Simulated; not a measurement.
## Phonon-limited resistivity of BaGaCu in the AlB2 type

Question: is the lattice of BaGaCu in the AlB2 type stable, and if so, what are its coupling constant and resistivity?

Method: DFT PBEsol, scalar-relativistic, plane waves, PAW; PAW set soft_1.

The structure was built from a prototype and need not be the compound's stable phase.

**1. The starting structure**

It takes space group P-6m2 (No. 187, hexagonal). Conventional cell: a = 4.703 Å, b = 4.703 Å, c = 4.939 Å, α = 90.00°, β = 90.00°, γ = 120.00°. Nearest to Ba lie 6 Cu at 3.67 Å and 6 Ga at 3.67 Å. Nearest to Ga lie 3 Cu at 2.72 Å and 6 Ba at 3.67 Å. Nearest to Cu lie 3 Ga at 2.72 Å and 6 Ba at 3.67 Å. Farther neighbours are not listed.

**2. Relaxation**

The structure is brought to rest under this functional.

The input, input.yaml:

```yaml
crystal:
  lattice:
    - [4.70341, 0.0, 0.0]
    - [-2.3517, 4.07327, 0.0]
    - [0.0, 0.0, 4.93858]
  atoms:
    - { symbol: Ba, position: [0.0, 0.0, 0.0] }
    - { symbol: Ga, position: [0.33333333, 0.66666667, 0.5] }
    - { symbol: Cu, position: [0.66666667, 0.33333333, 0.5] }
kpoints:
  mp_grid: { grid: [9, 9, 6] }
hamiltonian:
  xc: pbesol
  pseudopotentials: { kind: paw, paw: { folder: soft_1 }, xc_functional: pbe }
scf:
  occupations: { method: gaussian, width: 0.1 }
output:
  forces: true
  stress: true
  eigenvalues: true
relax:
  adjacent_minimum: "off"
  f_tol: 0.005
  max_steps: 80
  cell: { stress_tol: 0.05 }
```

Run with:

```bash
$ dft run input.yaml --threads 4 --pin off --max-ram 12288MiB --backend cpu --events-out ev --progress --plain --runs-dir out
```

Numbers of over 12 decimals in the logs are rounded to 6 here.

What it wrote:

```text
Engine: dft, aarch64-unknown-linux-gnu
Pseudopotentials: kind: paw
Pseudopotential: Ba, paw, valence charge 10, recommended cutoff 420 eV (normal), soft_1/Ba.paw
Pseudopotential: Ga, paw, valence charge 13, recommended cutoff 420 eV (normal), soft_1/Ga.paw
Pseudopotential: Cu, paw, valence charge 19, recommended cutoff 420 eV (normal), soft_1/Cu.paw
Functional definition: PBEsol
  exchange = pbesol_x
  correlation = pbesol_c
Crystal: 3 atoms, lattice volume = 94.615 Å³
Basis set: ecut = 420 eV, 1847 PW (Γ), exchange–correlation on 64×64×72 points (8 copies of the dense FFT grid, shifted against one another)
Bands: 26, of which v1, the nominal top of the filled ones, is band 21 counted from 1 (20 counted from 0)
Symmetry: 12 space group operations
Space group: P-6m2 (ITA 187), of the structure as read, at distance tolerance 4.6e-5 Å
k-points: 48 of 486 (time reversal used)
Non-local potential: Ba, projectors of the file, l = 0: 3, l = 1: 2, l = 2: 2, l = 3: 2
Non-local potential: Ga, projectors of the file, l = 0: 2, l = 1: 2, l = 2: 3, l = 3: 1
Non-local potential: Cu, projectors of the file, l = 0: 3, l = 1: 2, l = 2: 3, l = 3: 1
PAW form: soft (Blöchl's): semilocal exchange-correlation on the pseudo side does not see the compensation charge
PAW frozen core: Ba, regenerated for the run's functional, and the local potential with it (the file was generated under x = pbe(κ = 0.804, μ = 0.219515), c = pbe(β = 0.066725))
PAW frozen core: Ga, regenerated for the run's functional, and the local potential with it (the file was generated under x = pbe(κ = 0.804, μ = 0.219515), c = pbe(β = 0.066725))
PAW frozen core: Cu, regenerated for the run's functional, and the local potential with it (the file was generated under x = pbe(κ = 0.804, μ = 0.219515), c = pbe(β = 0.066725))
PAW one-centre angular grid: Ba, 194 points (default); XC on 64 Gauss nodes
PAW one-centre angular grid: Ga, 590 points (default); XC on 64 Gauss nodes
PAW one-centre angular grid: Cu, 590 points (default); XC on 64 Gauss nodes
Initial density: superposition of atomic densities (chi_scale 0.1, normalization cell, long waves kept (reshape's long-wave potential 0.00 eV rms))
Initial wavefunctions: pseudopotential atomic-orbital guess
Functional: x = pbesol(κ = 0.804, μ = 0.123457), c = pbesol(β = 0.046)
SCF iter   1: F=—  HF=-16209.279626 eV  |F-HF|=—  |Δ(HF+E_count)|=         —  Δρ=7.20e-1  dr2=4.45e2  ethr=3.10e-3  ⟨swp⟩=8.8  Hψ=7038  notcnv=0
preconditioner: auto → Kerker (q_TF=auto, 2.383 Å⁻¹)  [metal: Δε(μ)=0.003 eV  Ē_g=9.901 eV  σ=0.100 eV  W_gap=0.02  n_scr=20 (ndim 8)  ℏωp=21.6 eV  f_vac=0.000  D(μ)=11.50/eV (n_scr^D=162)]
SCF iter   2: F=—  HF=-16196.467502 eV  |F-HF|=—  |Δ(HF+E_count)|=    1.28e1  Δρ=2.42e-1  dr2=4.96e1  ethr=3.10e-3  ⟨swp⟩=4.0  Hψ=3365  notcnv=0
SCF iter   3: F=—  HF=-16195.352558 eV  |F-HF|=—  |Δ(HF+E_count)|=    1.11e0  Δρ=9.60e-2  dr2=8.69e0  ethr=3.10e-3  ⟨swp⟩=2.1  Hψ=2152  notcnv=0  defer=15
SCF iter   4: F=—  HF=-16195.242731 eV  |F-HF|=—  |Δ(HF+E_count)|=   1.10e-1  Δρ=5.52e-2  dr2=3.02e0  ethr=3.10e-3  ⟨swp⟩=3.0  Hψ=2559  notcnv=0  defer=23
SCF iter   5: F=—  HF=-16195.099120 eV  |F-HF|=—  |Δ(HF+E_count)|=   1.44e-1  Δρ=3.74e-2  dr2=1.46e0  ethr=3.10e-3  ⟨swp⟩=1.1  Hψ=1229  notcnv=0  defer=23
SCF iter   6: F=—  HF=-16194.986443 eV  |F-HF|=—  |Δ(HF+E_count)|=   1.13e-1  Δρ=2.14e-2  dr2=5.07e-1  ethr=3.10e-3  ⟨swp⟩=1.3  Hψ=1646  notcnv=0  defer=21
SCF iter   7: F=—  HF=-16194.922734 eV  |F-HF|=—  |Δ(HF+E_count)|=   6.37e-2  Δρ=8.26e-3  dr2=6.98e-2  ethr=1.21e-3  ⟨swp⟩=2.3  Hψ=1449  notcnv=0  defer=25
SCF iter   8: F=—  HF=-16194.919272 eV  |F-HF|=—  |Δ(HF+E_count)|=   3.46e-3  Δρ=4.60e-3  dr2=2.33e-2  ethr=1.66e-4  ⟨swp⟩=1.2  Hψ=1645  notcnv=0  defer=23
SCF iter   9: F=—  HF=-16194.916155 eV  |F-HF|=—  |Δ(HF+E_count)|=   3.12e-3  Δρ=1.14e-3  dr2=1.29e-3  ethr=5.55e-5  ⟨swp⟩=2.0  Hψ=1461  notcnv=0  defer=25
SCF iter  10: F=—  HF=-16194.916035 eV  |F-HF|=—  |Δ(HF+E_count)|=   1.20e-4  Δρ=1.57e-4  dr2=5.66e-5  ethr=3.07e-6  ⟨swp⟩=2.0  Hψ=1513  notcnv=0  defer=25
SCF iter  11: F=—  HF=-16194.916036 eV  |F-HF|=—  |Δ(HF+E_count)|=   6.91e-7  Δρ=1.56e-4  dr2=1.83e-5  ethr=1.35e-7  ⟨swp⟩=2.0  Hψ=1599  notcnv=0  defer=23
SCF iter  12: F=—  HF=-16194.916034 eV  |F-HF|=—  |Δ(HF+E_count)|=   1.86e-6  Δρ=1.50e-5  dr2=3.02e-7  ethr=4.35e-8  ⟨swp⟩=2.0  Hψ=1500  notcnv=0  defer=23
SCF iter  13: F=-16194.916034 eV  HF=-16194.916034 eV  |F-HF|=9.41e-8  |Δ(HF+E_count)|=   5.54e-8  Δρ=1.01e-5  dr2=7.29e-8  ethr=2.38e-10  ⟨swp⟩=9.4  Hψ=6227  notcnv=0
SCF 1 converged in 13 iterations: F = -16194.916034 eV  dr2 = 7.29e-8
  greatest PAW one-centre occupation: 1.000 electrons in one spin orbital (limit 2), on the Cu atom at site 2 (counted from 0), in its partial waves of l = 0
relax step   1: F+E_penalty+E_count = -16194.91603402 eV  Δ(F+E_penalty+E_count) = +0.000e0 eV  max|allowed force component| = 3.238e-17 eV/Å  Δτ_max = 0.0000 Å  P = -5.885 GPa  Ω = 94.615 Å³  (13 SCF iters, dr2 threshold 1.00e-7 eV, accepted)
Crystal: 3 atoms, lattice volume = 82.087 Å³
Basis set: ecut = 420 eV, 1617 PW (Γ), exchange–correlation on 64×64×72 points (8 copies of the dense FFT grid, shifted against one another)
Initial density: handed on by an earlier stage of this run
Initial wavefunctions: those handed on with the density
SCF iter   1: F=—  HF=-16195.469648 eV  |F-HF|=—  |Δ(HF+E_count)|=         —  Δρ=4.96e-2  dr2=1.68e0  ethr=3.10e-3  ⟨swp⟩=7.6  Hψ=5646  notcnv=0
preconditioner: auto → Kerker (q_TF=auto, 2.440 Å⁻¹)  [metal: Δε(μ)=0.042 eV  Ē_g=10.723 eV  σ=0.100 eV  W_gap=0.23  n_scr=20 (ndim 8)  ℏωp=23.2 eV  f_vac=0.000  D(μ)=2.38/eV (n_scr^D=20)]
SCF iter   2: F=—  HF=-16195.313675 eV  |F-HF|=—  |Δ(HF+E_count)|=   1.56e-1  Δρ=1.27e-2  dr2=1.91e-1  ethr=3.10e-3  ⟨swp⟩=2.0  Hψ=1845  notcnv=0  defer=11
SCF iter   3: F=—  HF=-16195.284186 eV  |F-HF|=—  |Δ(HF+E_count)|=   2.95e-2  Δρ=6.59e-3  dr2=5.92e-2  ethr=4.55e-4  ⟨swp⟩=1.1  Hψ=1231  notcnv=0  defer=22
SCF iter   4: F=—  HF=-16195.277321 eV  |F-HF|=—  |Δ(HF+E_count)|=   6.86e-3  Δρ=1.64e-3  dr2=6.01e-3  ethr=1.41e-4  ⟨swp⟩=2.0  Hψ=1438  notcnv=0  defer=22
SCF iter   5: F=—  HF=-16195.277679 eV  |F-HF|=—  |Δ(HF+E_count)|=   3.58e-4  Δρ=1.13e-3  dr2=6.84e-4  ethr=1.43e-5  ⟨swp⟩=2.0  Hψ=2393  notcnv=0  defer=23
SCF iter   6: F=—  HF=-16195.276997 eV  |F-HF|=—  |Δ(HF+E_count)|=   6.82e-4  Δρ=3.99e-4  dr2=1.33e-4  ethr=1.63e-6  ⟨swp⟩=2.0  Hψ=1982  notcnv=0  defer=23
SCF iter   7: F=—  HF=-16195.277058 eV  |F-HF|=—  |Δ(HF+E_count)|=   6.15e-5  Δρ=2.16e-4  dr2=3.22e-5  ethr=3.17e-7  ⟨swp⟩=2.0  Hψ=1564  notcnv=0  defer=23
[...]
preconditioner: auto → Kerker (q_TF=auto, 2.484 Å⁻¹)  [metal: Δε(μ)=0.044 eV  Ē_g=11.057 eV  σ=0.100 eV  W_gap=0.25  n_scr=20 (ndim 8)  ℏωp=24.5 eV  f_vac=0.000  D(μ)=2.44/eV (n_scr^D=20)]
SCF iter   2: F=—  HF=-16195.335485 eV  |F-HF|=—  |Δ(HF+E_count)|=   9.11e-2  Δρ=7.84e-3  dr2=7.42e-2  ethr=2.07e-3  ⟨swp⟩=2.0  Hψ=1712  notcnv=0
SCF iter   3: F=—  HF=-16195.319999 eV  |F-HF|=—  |Δ(HF+E_count)|=   1.55e-2  Δρ=4.93e-3  dr2=2.96e-2  ethr=1.77e-4  ⟨swp⟩=1.0  Hψ=1632  notcnv=0
SCF iter   4: F=—  HF=-16195.316614 eV  |F-HF|=—  |Δ(HF+E_count)|=   3.38e-3  Δρ=1.39e-3  dr2=2.84e-3  ethr=7.06e-5  ⟨swp⟩=2.0  Hψ=1472  notcnv=0  defer=1
SCF iter   5: F=—  HF=-16195.317189 eV  |F-HF|=—  |Δ(HF+E_count)|=   5.75e-4  Δρ=1.14e-3  dr2=5.82e-4  ethr=6.76e-6  ⟨swp⟩=2.1  Hψ=1954  notcnv=0  defer=5
SCF iter   6: F=—  HF=-16195.316902 eV  |F-HF|=—  |Δ(HF+E_count)|=   2.87e-4  Δρ=3.76e-4  dr2=8.88e-5  ethr=1.38e-6  ⟨swp⟩=2.0  Hψ=1990  notcnv=0  defer=5
SCF iter   7: F=—  HF=-16195.316952 eV  |F-HF|=—  |Δ(HF+E_count)|=   5.03e-5  Δρ=2.03e-4  dr2=2.40e-5  ethr=2.11e-7  ⟨swp⟩=2.1  Hψ=1621  notcnv=0  defer=7
SCF iter   8: F=—  HF=-16195.316950 eV  |F-HF|=—  |Δ(HF+E_count)|=   1.57e-6  Δρ=2.53e-5  dr2=6.04e-7  ethr=5.70e-8  ⟨swp⟩=2.1  Hψ=1525  notcnv=0  defer=8
SCF iter   9: F=-16195.316950 eV  HF=-16195.316950 eV  |F-HF|=8.33e-8  |Δ(HF+E_count)|=   1.87e-8  Δρ=1.20e-5  dr2=9.95e-8  ethr=7.14e-10  ⟨swp⟩=7.9  Hψ=6104  notcnv=0
SCF 3 converged in 9 iterations: F = -16195.316950 eV  dr2 = 9.95e-8
relax step   3: F+E_penalty+E_count = -16195.31695033 eV  Δ(F+E_penalty+E_count) = -3.990e-2 eV  max|allowed force component| = 1.542e-17 eV/Å  Δτ_max = 0.0000 Å  P = +1.686 GPa  Ω = 73.708 Å³  energy of the carried Pulay correction = +3.804e-3 eV  (9 SCF iters, dr2 threshold 3.00e-7 eV, accepted)
[...]
relax step   4: F+E_penalty+E_count = -16195.33010177 eV  Δ(F+E_penalty+E_count) = -1.315e-2 eV  max|allowed force component| = 2.621e-17 eV/Å  Δτ_max = 0.0000 Å  P = -0.093 GPa  Ω = 76.507 Å³  energy of the carried Pulay correction = +3.239e-3 eV  (9 SCF iters, dr2 threshold 3.00e-7 eV, accepted)
[...]
relax step   5: F+E_penalty+E_count = -16195.33017850 eV  Δ(F+E_penalty+E_count) = -7.672e-5 eV  max|allowed force component| = 2.467e-17 eV/Å  Δτ_max = 0.0000 Å  P = -0.005 GPa  Ω = 76.356 Å³  energy of the carried Pulay correction = +3.269e-3 eV  (6 SCF iters, dr2 threshold 2.40e-8 eV, accepted)
Basis set: ecut = 420 eV, 1533 PW (Γ), exchange–correlation on 60×60×64 points (8 copies of the dense FFT grid, shifted against one another)
Initial wavefunctions: pseudopotential atomic-orbital guess (no wavefunctions were taken with the density)
iter 1 solved again at ethr=8.56e-7 eV; its pass at ethr=3.10e-3 eV (dr2=3.59e-4 eV) is discarded
SCF iter   1: F=—  HF=-16195.327163 eV  |F-HF|=—  |Δ(HF+E_count)|=         —  Δρ=2.03e-4  dr2=9.97e-6  ethr=8.56e-7  ⟨swp⟩=3.1  Hψ=8980  notcnv=0
preconditioner: auto → Kerker (q_TF=auto, 2.470 Å⁻¹)  [metal: Δε(μ)=0.029 eV  Ē_g=11.199 eV  σ=0.100 eV  W_gap=0.16  n_scr=20 (ndim 8)  ℏωp=24.0 eV  f_vac=0.000  D(μ)=2.43/eV (n_scr^D=20)]
SCF iter   2: F=—  HF=-16195.327172 eV  |F-HF|=—  |Δ(HF+E_count)|=   9.19e-6  Δρ=3.34e-4  dr2=4.91e-5  ethr=2.37e-8  ⟨swp⟩=2.0  Hψ=2254  notcnv=0
SCF iter   3: F=—  HF=-16195.327164 eV  |F-HF|=—  |Δ(HF+E_count)|=   8.33e-6  Δρ=8.39e-5  dr2=1.60e-6  ethr=2.37e-8  ⟨swp⟩=2.0  Hψ=2252  notcnv=0
SCF iter   4: F=—  HF=-16195.327165 eV  |F-HF|=—  |Δ(HF+E_count)|=   1.53e-6  Δρ=1.63e-5  dr2=1.17e-7  ethr=3.81e-9  ⟨swp⟩=2.0  Hψ=2255  notcnv=0
SCF iter   5: F=—  HF=-16195.327166 eV  |F-HF|=—  |Δ(HF+E_count)|=   4.41e-7  Δρ=4.08e-6  dr2=1.09e-8  ethr=2.78e-10  ⟨swp⟩=2.0  Hψ=2255  notcnv=0
SCF iter   6: F=—  HF=-16195.327166 eV  |F-HF|=—  |Δ(HF+E_count)|=   1.50e-8  Δρ=2.64e-6  dr2=4.57e-9  ethr=2.58e-11  ⟨swp⟩=2.0  Hψ=2255  notcnv=0
SCF iter   7: F=—  HF=-16195.327166 eV  |F-HF|=—  |Δ(HF+E_count)|=   4.21e-9  Δρ=6.59e-7  dr2=4.93e-10  ethr=1.09e-11  ⟨swp⟩=2.0  Hψ=2009  notcnv=0
SCF iter   8: F=—  HF=-16195.327166 eV  |F-HF|=—  |Δ(HF+E_count)|=  1.49e-10  Δρ=1.86e-7  dr2=5.31e-11  ethr=1.17e-12  ⟨swp⟩=2.0  Hψ=2013  notcnv=0
SCF iter   9: F=-16195.327166 eV  HF=-16195.327166 eV  |F-HF|=5.46e-12  |Δ(HF+E_count)|=  1.27e-11  Δρ=6.97e-8  dr2=5.52e-12  ethr=1.00e-12  ⟨swp⟩=5.8  Hψ=4893  notcnv=0
SCF 6 converged in 9 iterations: F = -16195.327166 eV  dr2 = 5.52e-12
relax step   6: F+E_penalty+E_count = -16195.32716570 eV  Δ(F+E_penalty+E_count) = +3.013e-3 eV  max|allowed force component| = 2.467e-17 eV/Å  Δτ_max = 0.0000 Å  P = -0.020 GPa  Ω = 76.356 Å³  stress off target by 2.05e-2 GPa  SCF on the basis re-selected at this cell (its energy is not comparable with the rows above)  (9 SCF iters)
basis re-selected at this cell: Δ(F+E_penalty+E_count) = +3.013e-3 eV, ΔP = -0.015 GPa vs the last step (what re-selecting the basis moved, of the pressure what is left beyond the Pulay correction that the steps carried, after the strain that the cell walked since its last selection, with what the two solves' SCF thresholds leave and, on support functions, any second-order correction that the steps lacked; it is no measure of the basis error at this ecutwfc). The dense FFT grid was sized anew with the basis: this SCF ran on 30×30×32 points, the steps before it on 32×32×36, so part of this shift can come from that change (see relax.cell in the input reference). [rest of the remark cut]
SCF converged after 9 iterations
Free energy (F): -16195.327166 eV
Harris-Foulkes:  -16195.327166 eV  (|F-HF|=5.46e-12)
Internal energy: -16195.314991 eV  (E = F + TS)
E sigma→0 (E₀):  -16195.321078 eV
Entropy (-TS):   -0.012175 eV (-4.058 meV/atom)
Fermi energy:    9.572994 eV
--- Per-component energies (eV) ---
  E_band       = -567.167905
  E_kinetic    = 534.697967
  E_local      = -8259.160484  (includes V_loc(G=0)·N_el)
  E_nonlocal   = 892.728046
  E_hartree    = 3862.004432
  E_xc         = -327.689084
  E_vxc        = -272.639077  (∫ρ·V_xc dr)
  E_paw        = -8839.052488  (= ΣΔE_a)
  E_vpaw       = -1186.804117  (= ΣTr[D̂ρ^β])
  E_aug_tail   = 0.000721  (compensation charges beyond the density's cutoff)
  E_ewald      = -4060.064720
  E_core_change = 1.220619  (= ΣΔE_core)
  E_smearing   = -0.012175  (= −TS)
  E_closure    = 0.000000  (closes the sum)
  Σ components = -16195.327166   (vs F -16195.327166, Δ=0.00e0)
--- Forces (eV/Å), atoms counted from 1 ---
  atom   1  Ba     0.00000000     0.00000000     0.00000000
  atom   2  Ga     0.00000000    -0.00000000     0.00000000
  atom   3  Cu    -0.00000000     0.00000000     0.00000000
  max |Σ_I F_I| component: 9.25e-18 eV/Å
--- Stress (GPa, compression-positive) ---
       -0.020478      -0.000000       0.000000
       -0.000000      -0.020478       0.000000
        0.000000       0.000000      -0.019770
  P = ⅓ Tr σ = -0.0202 GPa (-0.202 kbar)
--- Band table (eV; the first three rows and the last of 48) ---
  k-point 0: bands = [... 17 lower, 6.7294, 6.7294, 10.2475, 10.3557, 10.3557, 10.4226, 12.0619, 14.1149, ... 1 higher]
  k-point 1: bands = [... 17 lower, 6.7272, 6.7272, 9.0077, 10.5497, 10.5497, 11.3893, 12.3004, 13.1872, ... 1 higher]
  k-point 2: bands = [... 17 lower, 6.7144, 6.7144, 7.6981, 11.1086, 11.1086, 12.4409, 12.4409, 12.5311, ... 1 higher]
  k-point 47: bands = [... 17 lower, 6.7145, 6.8276, 7.0086, 9.1787, 9.5096, 10.3772, 14.2777, 14.7555, ... 1 higher]
--- Relaxed structure (5 steps of the walk, 5 accepted, 1 SCFs on fresh bases) ---
  F+E_penalty+E_count = -16195.32716570 eV   max|allowed force component| = 2.467e-17 eV/Å   (the final SCF, on the basis selected at the relaxed cell)
  cell:  # Å, volume = 76.3557 Å³
    - [4.366634, -2.680053743386514e-6, 0.0]
    - [-2.183315, 3.781618, 0.0]
    - [0.0, 0.0, 4.623990]
  atoms:
    - { symbol: Ba, position: [0, 0, 0.0] }
    - { symbol: Ga, position: [0.333333, 0.666667, 0.5] }
    - { symbol: Cu, position: [0.666667, 0.333333, 0.5] }
```

Wall time 25 s (4 threads of Arm Neoverse V1, shared host); peak memory 0.48 GiB.

The steps of the relaxation:

```
step  energy less that of the first step (eV)  largest force component (eV/Å)  pressure (GPa)  volume (Å³)
   1                                   0.0000                          0.0000           -5.88        94.61
   2                                  -0.3610                          0.0000           -2.72        82.09
   3                                  -0.4009                          0.0000            1.69        73.71
   4                                  -0.4141                          0.0000           -0.09        76.51
   5                                  -0.4141                          0.0000           -0.01        76.36
  6*                                  -0.4111                          0.0000           -0.02        76.36
```

Relaxation steps marked * repeat the geometry before them on a plane-wave basis chosen anew for their cell, so energy and pressure can jump there.

The run keeps the 12 symmetry operations that it works with, so distortions that break them were not tested.

```
conventional cell, symmetrised  before  after   change
                         a (Å)   4.703  4.367   -7.2 %
                         b (Å)   4.703  4.367   -7.2 %
                         c (Å)   4.939  4.624   -6.4 %
              volume (Å³/atom)   31.54  25.45  -19.3 %
```

Final coordinates:

```xyz
3
Lattice="4.3666 0.0000 0.0000 -2.1833 3.7816 0.0000 0.0000 0.0000 4.6240" Properties=species:S:1:pos:R:3 pbc="T T T"
Ba    0.0000    0.0000    0.0000
Ga    0.0000    2.5211    2.3120
Cu    2.1833    1.2605    2.3120
```

Numbers from this step:

* pressure: -0.02024 GPa
* volume per atom: 25.45 Å³/atom
* metallic on mesh: yes
* gap on the k-mesh: 0 eV

The largest force is now zero by symmetry and the largest stress component 0.020 GPa.

**3. Relaxing cell and atoms**

The cell moved far, so the relaxation is started again from the new cell to confirm it.

input.yaml, the sections that differ from step 2:

```yaml
crystal:
  lattice:
    - [4.3666343684, -2.6801e-06, 0.0]
    - [-2.1833148632, 3.7816176321, 0.0]
    - [0.0, 0.0, 4.6239901731]
  atoms:
    - { symbol: Ba, position: [0.0, 0.0, 0.0] }
    - { symbol: Ga, position: [0.3333333333, 0.6666666667, 0.5] }
    - { symbol: Cu, position: [0.6666666667, 0.3333333333, 0.5] }
# kpoints, hamiltonian, scf, output, relax: as in step 2
```

What it wrote:

```text
[the first part of the log is left out]
  E_paw        = -8839.052529  (= ΣΔE_a)
  E_vpaw       = -1186.804044  (= ΣTr[D̂ρ^β])
  E_aug_tail   = 0.000721  (compensation charges beyond the density's cutoff)
  E_ewald      = -4060.064720
  E_core_change = 1.220619  (= ΣΔE_core)
  E_smearing   = -0.012175  (= −TS)
  E_closure    = 0.000000  (closes the sum)
  Σ components = -16195.327166   (vs F -16195.327166, Δ=0.00e0)
[...]
--- Stress (GPa, compression-positive) ---
       -0.020479      -0.000000      -0.000000
       -0.000000      -0.020479      -0.000000
       -0.000000      -0.000000      -0.019767
  P = ⅓ Tr σ = -0.0202 GPa (-0.202 kbar)
--- Band table (eV; the first three rows and the last of 48) ---
[...]
--- Relaxed structure (1 steps of the walk, 1 accepted, 1 SCFs on fresh bases) ---
[...]
cell:  # Å, volume = 76.3557 Å³
    - [4.366634, -2.680079974726974e-6, 0.0]
    - [-2.183315, 3.781618, 0.0]
    - [0.0, 0.0, 4.6239901731]
  atoms:
    - { symbol: Ba, position: [0.0, 0.0, 0.0] }
    - { symbol: Ga, position: [0.333333, 0.666667, 0.5] }
    - { symbol: Cu, position: [0.666667, 0.333333, 0.5] }
```

Elapsed: 7.7 s, on 4 threads; peak memory 0.43 GiB; 29 s of CPU time.

Little changed from the start: no atom moved by 0.005 Å and no cell edge by 0.1 %.

The largest force is now zero by symmetry and the largest stress component 0.020 GPa.

(Part 1 of 4 ends here.)

[Logs are printed without paths, hosts, clocks, repeated set-up lines and the standing remarks that a program may print on its own settings, such as how far it seeks lower states.]

[Hosts, paths, dates, database ids (printed as entryN), source tags and the programs' standing remarks are cut or masked in the printed files.]
